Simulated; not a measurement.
# AlFe (Pm-3m): thermal expansion from first principles, part 2 of 2

Wanted: α(T), C_P(T) and B(T) of AlFe in the quasi-harmonic approximation.

DFT LDA, scalar-relativistic, plane waves, PAW.

So far. Step 2 (Probe on a coarse mesh): The start is under -16 GPa at this level and looks like a metal on this mesh. Step 5 (Relaxing to small residual forces and stress): The residual pressure is 8.2e-4 GPa, small enough for phonons.

## (6) A faulty attempt

This input was changed on purpose, to see how the program answers.

File input.yaml:

```yaml
crystal:
  lattice:
    - [2.8158460461, 0.0, 0.0]
    - [0.0, 2.8158460461, 0.0]
    - [0.0, 0.0, 2.8158460461]
  atoms:
    - { symbol: Al, position: [0.0, 0.0, 0.0] }
    - { symbol: Fe, position: [0.5, 0.5, 0.5], spin: 0.7 }
kpoints:
  mp_grid: { grid: [16, 16, 16] }
hamiltonian:
  xc: lda
scf:
  occupations: { method: gaussian, width: 0.15 }
  lower_state_search: "off"
  max_iter: 100
output:
  eigenvalues: true
  populations: true
magnetization:
  spin_polarized: true
phonons:
  method: dfpt
  qmesh: [4, 4, 4]
  thermal_expansion: "~"
```

Command:

```
dft run input.yaml --threads 8 --pin off --max-ram 16384MiB --backend cpu --events-out ev --progress --plain --runs-dir out
```

Numbers of over 12 decimals in the logs are rounded to 6 here.

The log of the run:

```text
Error: YAML parse error: error: line 25 column 22: expected mapping start
  --> <input>:25:22
   |
23 |   method: dfpt
24 |   qmesh: [4, 4, 4]
25 |   thermal_expansion: "~"
   |                      ^ expected mapping start
```

Wall time 0.58 s (8 threads of Arm Neoverse V1, shared host); peak memory 0.023 GiB.

The input was rejected at the start.

The program's message: “Error: YAML parse error: error: line 25 column 22: expected mapping start
  --> <input>:25:22
   |
23 |   method: dfpt
24 |   qmesh: [4, 4, 4]
25 |   thermal_expansion: "~"
   |                      ^ …”

The fault put into the input: a string where a block is expected.

## (7) Phonons on strained cells

The study relaxes the crystal at several strains, solves the phonons on some of them and minimises the free energy at each temperature (static energy, vibrations, the electrons in a metal, and PV under a set pressure); the q-mesh sets how far the force constants reach.

Edit input.yaml of step 6 so:

```diff
@@ -15,3 +15,2 @@
   lower_state_search: "off"
-  max_iter: 100
 output:
@@ -24,2 +23,3 @@
   qmesh: [4, 4, 4]
-  thermal_expansion: "~"
+  temperatures: { t_max: 900.0, t_step: 50 }
+  thermal_expansion: {}
```

The log of the run:

```text
[...]
Crystal: 2 atoms, lattice volume = 22.327 Å³
Basis set: ecut = 487.2 eV, 515 PW (Γ), exchange–correlation on 48×48×48 points (8 copies of the dense FFT grid, shifted against one another)
Bands: 14, of which v1, the nominal top of the filled ones, is band 10 counted from 1 (9 counted from 0)
Symmetry: 48 space group operations
[...]
k-points: 165 of 4096
[...]
Starting moments: Σ|m| = 0.7 μB on 1 of 2 sites
[...]
SCF iter  15: F=-4933.680825 eV  HF=-4933.680825 eV  |F-HF|=0.00e0  |Δ(HF+E_count)|=  9.09e-13  Δρ=4.80e-9 (↑4.80e-9 ↓2.94e-9)  dr2=9.80e-15  dr2_m=5.76e-16  M=0.631 μB ∫|m|=0.690 μB  ethr=1.00e-12  ⟨swp⟩=3.0  Hψ=16028  notcnv=0
SCF 1 converged in 15 iterations: F = -4933.680825 eV  dr2 = 9.80e-15
[...]
relax step   1: F+E_penalty+E_count = -4933.68082451 eV  Δ(F+E_penalty+E_count) = +0.000e0 eV  max|allowed force component| = 2.128e-29 eV/Å  Δτ_max = 0.0000 Å  (15 SCF iters, accepted)
SCF converged after 15 iterations
Magnetization: 0.6306 μB (9.8153 up, 9.1847 down)
Absolute magnetization: 0.6900 μB (∫|ρ↑−ρ↓|, with the PAW one-centre terms)
[...]
Per-site moments (μB) at R_I (Å): [(-0.016478, 1.005920), (0.638646, 1.005920)]
Free energy (F): -4933.680825 eV
[...]
Internal energy: -4933.657699 eV  (E = F + TS)
E sigma→0 (E₀):  -4933.669262 eV
Entropy (-TS):   -0.023125 eV (-11.563 meV/atom)
Fermi energy:    14.746353 eV
[...]
--- Stress (GPa, compression-positive) ---
       -0.001260      -0.000000       0.000000
        0.000000      -0.001260       0.000000
       -0.000000       0.000000      -0.001260
  P = ⅓ Tr σ = -0.0013 GPa (-0.013 kbar)
--- Band table (eV; the first three rows and the last of 330) ---
  k-point 0 ↑: bands = [... 6 lower, 12.0197, 14.5356, 14.5356, 14.5356, 21.4422, 21.4422, 21.4422, 24.4341]
  k-point 1 ↑: bands = [... 6 lower, 12.0433, 14.4863, 14.4863, 14.5409, 20.7518, 21.5540, 21.5540, 24.4073]
  k-point 2 ↑: bands = [... 6 lower, 12.1115, 14.3513, 14.3513, 14.5559, 19.4773, 21.8770, 21.8770, 24.3284]
  k-point 164 ↓: bands = [... 6 lower, 11.3170, 15.8694, 15.8694, 17.9159, 17.9159, 17.9159, 19.4820, 21.5909]
── thermal expansion: 3 new cells, 3 in all ──
thermal expansion: relaxation of cell 2
thermal expansion: relaxation of cell 3
── thermal expansion: 2 new cells, 5 in all ──
thermal expansion: relaxation of cell 4
thermal expansion: electrons of cell 4
thermal expansion: phonons of cell 4
thermal expansion: relaxation of cell 5
thermal expansion: electrons of cell 1
thermal expansion: electrons of cell 2
thermal expansion: electrons of cell 3
thermal expansion: electrons of cell 5
thermal expansion: phonons of cell 5
── thermal expansion: 5 new cells, 10 in all ──
thermal expansion: relaxation of cell 6
thermal expansion: relaxation of cell 7
thermal expansion: relaxation of cell 8
thermal expansion: relaxation of cell 9
thermal expansion: relaxation of cell 10
thermal expansion: electrons of cell 6
thermal expansion: electrons of cell 7
thermal expansion: electrons of cell 8
thermal expansion: electrons of cell 9
thermal expansion: electrons of cell 10
thermal expansion: phonons of cell 6
thermal expansion: phonons of cell 7
--- Relaxed structure (1 steps of the walk, 1 accepted, 0 SCFs on fresh bases) ---
  F+E_penalty+E_count = -4933.68082451 eV   max|allowed force component| = 2.128e-29 eV/Å
  atoms:
    - { symbol: Al, position: [0.0, 0.0, 0.0] }
    - { symbol: Fe, position: [0.5, 0.5, 0.5] }
--- Thermal expansion: 10 cells in 3 rounds, 0 GPa ---
  no lower state was looked for at cell 4: scf.lower_state_search: off
  without vibrations: a 2.81557, b 2.81557, c 2.81557 Å, V 22.3203 Å³, B 204.27 GPa
  at 0 K: a 2.82145, b 2.82145, c 2.82145 Å, V 22.4605 Å³, B 200.66 GPa
  zero-point expansion: a +0.209, b +0.209, c +0.209, V +0.628 %
      T/K        a/Å        b/Å        c/Å       V/Å³ | expansion of a, b, c, V (1e-6/K)   | that of V in the mean from 25 °C | C_P, C_V (J/mol K of the cell) | B_T, B_S (GPa)
     0.00    2.82145    2.82145    2.82145    22.4605 |    0.00    0.00    0.00    0.00 |   17.72 |     0.000     0.000 |   200.66   200.66
   100.00    2.82190    2.82190    2.82190    22.4710 |    4.44    4.44    4.44   13.32 |   24.31 |    19.701    19.653 |   199.86   200.34
   200.00    2.82381    2.82381    2.82381    22.5169 |    8.54    8.54    8.54   25.61 |   28.39 |    38.140    37.789 |   197.15   198.98
   298.15    2.82644    2.82644    2.82644    22.5798 |   10.21   10.21   10.21   30.62 |       - |    45.460    44.723 |   193.86   197.06
   350.00    2.82798    2.82798    2.82798    22.6166 |   10.73   10.73   10.73   32.20 |   31.47 |    47.661    46.711 |   192.01   195.91
   450.00    2.83113    2.83113    2.83113    22.6923 |   11.48   11.48   11.48   34.43 |   32.80 |    50.561    49.188 |   188.28   193.53
   550.00    2.83446    2.83446    2.83446    22.7726 |   12.06   12.06   12.06   36.17 |   33.90 |    52.613    50.794 |   184.39   190.99
   650.00    2.83796    2.83796    2.83796    22.8569 |   12.58   12.58   12.58   37.73 |   34.88 |    54.279    51.982 |   180.35   188.32
   750.00    2.84160    2.84160    2.84160    22.9450 |   13.08   13.08   13.08   39.24 |   35.79 |    55.746    52.935 |   176.18   185.54
   850.00    2.84539    2.84539    2.84539    23.0370 |   13.59   13.59   13.59   40.76 |   36.69 |    57.104    53.736 |   171.88   182.65
   900.00    2.84734    2.84734    2.84734    23.0844 |   13.85   13.85   13.85   41.54 |   37.13 |    57.758    54.094 |   169.68   181.17
  the static fit leaves 0.000 meV an atom of the energies and, of the stresses, 0.000 GPa of each cell's largest along a strain (root mean squares over the cells), whose Pulay part it has at -0.020 GPa
  vibrations' free energy: its fit passes through its cells
  the electrons' free energy at temperature is in it; its fit leaves 0.0093 meV an atom at the most
  free energies summed between the sampled wave vectors
  estimated error of the fitted expansion in any direction: up to 0.020e-6/K, at 900 K, with few degrees of freedom (an estimate, not a bound: it was exceeded on models of known expansion)
  by sums over the sampled wave vectors an expansion of the volume parts by up to 0.15e-6/K
  by a static energy of one degree less an expansion of the volume parts by up to 0.01e-6/K
--- Löwdin populations: 2 sites ---
  site symbol       q [e]    m [muB]
     0     Al      3.0945    -0.0419
     1     Fe     15.7515     0.6701
  spilling = 0.008102 (of n_electrons = 19.000000)
```

Run time: 34 min. Hardware: 8 threads; peak memory 4.2 GiB; 4.3 h of CPU time.

Numbers from this step:

```yaml
absolute_magnetization: 0.6900 μB
pressure: -0.001260 GPa
volume_expansion_coefficient_at_298_k: 30.62 1e-6/K
c_p_at_298_k: 22.73 J/mol-atom/K
entropy_at_298_k: 23.50 J/mol-atom/K
isothermal_bulk_modulus_at_298_k: 193.9 GPa
grueneisen_parameter_at_298_k: 1.805
volume_at_298_k: 11.29 Å³/atom
principal_linear_expansion_coefficients_at_298_k: 10.21, 10.21, 10.21 1e-6/K
```

Strained cells of the study; zero-point energy where phonons were solved; the pressures are stresses at a fixed cutoff and can carry an offset from the finite basis. Expansion cells, by row:

```tsv
cell	|a| (Å)	|b| (Å)	|c| (Å)	V (Å³/atom)	E - E_lowest (meV/atom)	pressure, compression positive (GPa)	gap (eV)	zero-point energy (meV/atom)
1	2.816	2.816	2.816	11.16	0	-0.021	-	-
2	2.838	2.838	2.838	11.43	3.972	-4.634	-	-
3	2.793	2.793	2.793	10.9	4.107	5.073	-	-
4	2.816	2.816	2.816	11.17	0.001	-0.062	-	49.64
5	2.83	2.83	2.83	11.33	1.609	-3.001	-	48.32
6	2.844	2.844	2.844	11.5	6.123	-5.691	-	47.03
7	2.858	2.858	2.858	11.67	13.57	-8.247	-	45.73
8	2.788	2.788	2.788	10.84	6.377	6.39	-	-
9	2.802	2.802	2.802	11	1.555	3.066	-	-
10	2.879	2.879	2.879	11.93	29.94	-11.78	-	-
```

Quasi-harmonic; a, b, c are the run's own cell vectors. Expansion, by row:

```tsv
T (K)	a (Å)	b (Å)	c (Å)	alpha (deg)	beta (deg)	gamma (deg)	cell volume (Å³/cell)	alpha_a (1e-6/K)	alpha_b (1e-6/K)	alpha_c (1e-6/K)	alpha_V (1e-6/K)	C_P (J/mol-atom/K)	C_V (J/mol-atom/K)	S (J/mol-atom/K)	B_T (GPa)	B_S (GPa)	Grueneisen	extrapolation	fit error (1e-6/K)
0	2.821	2.821	2.821	90	90	90	22.46	0	0	0	0	0	0	0	200.7	200.7	-	0	0
50	2.821	2.821	2.821	90	90	90	22.46	1.2	1.2	1.2	3.61	2.663	2.662	0.934	200.6	200.6	1.838	0	0
100	2.822	2.822	2.822	90	90	90	22.47	4.44	4.44	4.44	13.32	9.85	9.826	4.974	199.9	200.3	1.833	0	0
150	2.823	2.823	2.823	90	90	90	22.49	6.95	6.95	6.95	20.86	15.51	15.43	10.12	198.6	199.8	1.819	0	0
200	2.824	2.824	2.824	90	90	90	22.52	8.54	8.54	8.54	25.61	19.07	18.89	15.11	197.2	199	1.812	0	0
250	2.825	2.825	2.825	90	90	90	22.55	9.54	9.54	9.54	28.63	21.3	21.02	19.62	195.5	198.1	1.807	0	0.01
298.1	2.826	2.826	2.826	90	90	90	22.58	10.21	10.21	10.21	30.62	22.73	22.36	23.5	193.9	197.1	1.805	0	0.01
300	2.826	2.826	2.826	90	90	90	22.58	10.23	10.23	10.23	30.68	22.78	22.4	23.64	193.8	197	1.805	0	0.01
350	2.828	2.828	2.828	90	90	90	22.62	10.73	10.73	10.73	32.2	23.83	23.36	27.24	192	195.9	1.803	0	0.01
400	2.83	2.83	2.83	90	90	90	22.65	11.14	11.14	11.14	33.41	24.63	24.05	30.48	190.2	194.8	1.802	0	0.01
450	2.831	2.831	2.831	90	90	90	22.69	11.48	11.48	11.48	34.43	25.28	24.59	33.42	188.3	193.5	1.801	0	0.01
500	2.833	2.833	2.833	90	90	90	22.73	11.78	11.78	11.78	35.33	25.83	25.03	36.11	186.3	192.3	1.801	0	0.01
550	2.834	2.834	2.834	90	90	90	22.77	12.06	12.06	12.06	36.17	26.31	25.4	38.59	184.4	191	1.801	0	0.01
600	2.836	2.836	2.836	90	90	90	22.81	12.32	12.32	12.32	36.96	26.74	25.71	40.9	182.4	189.7	1.801	0	0.01
650	2.838	2.838	2.838	90	90	90	22.86	12.58	12.58	12.58	37.73	27.14	25.99	43.06	180.3	188.3	1.802	0	0.01
700	2.84	2.84	2.84	90	90	90	22.9	12.83	12.83	12.83	38.48	27.52	26.24	45.08	178.3	186.9	1.803	0	0.01
750	2.842	2.842	2.842	90	90	90	22.95	13.08	13.08	13.08	39.24	27.87	26.47	46.99	176.2	185.5	1.804	0	0.01
800	2.843	2.843	2.843	90	90	90	22.99	13.33	13.33	13.33	39.99	28.22	26.68	48.8	174.1	184.1	1.806	0	0.01
850	2.845	2.845	2.845	90	90	90	23.04	13.59	13.59	13.59	40.76	28.55	26.87	50.52	171.9	182.7	1.809	0	0.01
900	2.847	2.847	2.847	90	90	90	23.08	13.85	13.85	13.85	41.54	28.88	27.05	52.16	169.7	181.2	1.811	0	0.02
```

Expansion coefficient against temperature; values in 1e-6/K:

```tsv
temperature (K)	volume	principal 1
0	0	0
50	3.61	1.2
100	13.3	4.44
150	20.9	6.95
200	25.6	8.54
250	28.6	9.54
298	30.6	10.2
300	30.7	10.2
350	32.2	10.7
400	33.4	11.1
450	34.4	11.5
500	35.3	11.8
550	36.2	12.1
600	37.0	12.3
650	37.7	12.6
700	38.5	12.8
750	39.2	13.1
800	40.0	13.3
850	40.8	13.6
900	41.5	13.8
```

At 298 K the volume expansion is 30.6 × 10⁻⁶/K and B_T is 194 GPa. The program raised the cutoff to 487.2 eV by itself: with no cutoff typed, the study takes about 1.16 times the default for its relaxations and scales it with the volume for the phonons.

## (8) Outcome

```
settings of these figures                        : LDA, 487.2 eV, k 16×16×16, q 4×4×4
volume expansion coefficient at 298 K            : 30.62 1e-6/K
C_P at 298 K                                     : 22.73 J/mol-atom/K
entropy at 298 K                                 : 23.50 J/mol-atom/K
isothermal bulk modulus at 298 K                 : 193.9 GPa
Grüneisen parameter at 298 K                     : 1.805
volume at 298 K                                  : 11.29 Å³/atom
principal linear expansion coefficients at 298 K : 10.21, 10.21, 10.21 1e-6/K
```

What this shows: Near room temperature AlFe expands by 30.6 × 10⁻⁶/K in volume by LDA, with C_P = 22.7 J/(mol K) per mole of atoms and B_T = 194 GPa. C_P at room temperature is 91 % of the classical 3R an atom, so the stiffest modes are still partly frozen out. In this metal the study includes the electrons' free energy, which adds a term that grows with temperature, so the heat capacities need not level off at 3R. The PAW files were made for PBE and are used here under another functional, for which the program regenerates the frozen cores. The program's search for a lower electronic state was switched off, so the magnetic state used is not shown to be the lowest. The cell of these runs is 9 % smaller in volume than the database cell; frequencies and all that rests on them shift with it.

[Logs are printed without paths, hosts, clocks, repeated set-up lines and the standing remarks that a program may print on its own settings, such as how far it seeks lower states.]

[Hosts, paths, dates, database ids (printed as entryN), source tags and the programs' standing remarks are cut or masked in the printed files.]

[A step with changed settings may run another functional than the one named; its input shows which.]
